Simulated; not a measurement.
Computed results, one entry a study.

```xyz
29
Lattice="2.715 0.000 0.000 -1.357 2.351 0.000 0.000 0.000 81.477" Properties=species:S:1:pos:R:3 subject="Ir(111) / 4.5 Å / 7 layers Os(0001) / 5.5 Å / Ir(111) under bias" method="plane-wave DFT, PBE, PAW files; density and current solved under bias between two reservoirs (Landauer), atoms on ideal sites; PAW set soft_1" program="unnamed code" settings_of_one_run="cutoff 420 eV, 8×8×1 k-mesh, Fermi-Dirac occupations, smearing width 0.1 eV, lead face Ir(111), film Os(0001), film layers 7, gap left 4.5 Å, gap right 5.5 Å, PAW set soft 1" cost="2 runs, 24 min in all on 4 threads of Arm Neoverse V1, shared host (the runs of this entry)" notes="The program’s warnings: xc potential rough in thin density. On every other k-point the current without the probe differs by up to 7.8 % (at 0.5 V), a sign, though no proof, that the mesh serves. Spin-orbit coupling is left out, which matters for Ir and Os." conductance_at_0_v_with_the_probe="2.6e13 S/m²" current_density_at_0p5_v_with_the_probe="1.73e13 A/m²" voltage_drop_at_0p5_v_with_the_probe="0.494 V"
Ir    0.000    0.000    7.000
Ir    0.000    1.567    9.217
Ir    1.357    0.784   11.433
Ir    0.000    0.000   13.650
Ir    0.000    1.567   15.867
Ir    1.357    0.784   18.083
Ir    0.000    0.000   20.300
Ir    0.000    1.567   22.517
Ir    1.357    0.784   24.733
Ir    0.000    0.000   26.950
Ir    0.000    1.567   29.167
Os    1.357    0.784   33.667
Os    0.000    1.567   35.857
Os    1.357    0.784   38.048
Os    0.000    1.567   40.238
Os    1.357    0.784   42.429
Os    0.000    1.567   44.620
Os    1.357    0.784   46.810
Ir    0.000    0.000   52.310
Ir    0.000    1.567   54.527
Ir    1.357    0.784   56.744
Ir    0.000    0.000   58.960
Ir    0.000    1.567   61.177
Ir    1.357    0.784   63.394
Ir    0.000    0.000   65.610
Ir    0.000    1.567   67.827
Ir    1.357    0.784   70.044
Ir    0.000    0.000   72.260
Ir    0.000    1.567   74.477
```

[Logs are printed without paths, hosts, clocks, repeated set-up lines and the standing remarks that a program may print on its own settings, such as how far it seeks lower states.]

[Hosts, paths, dates, database ids (printed as entryN), source tags and the programs' standing remarks are cut or masked in the printed files.]
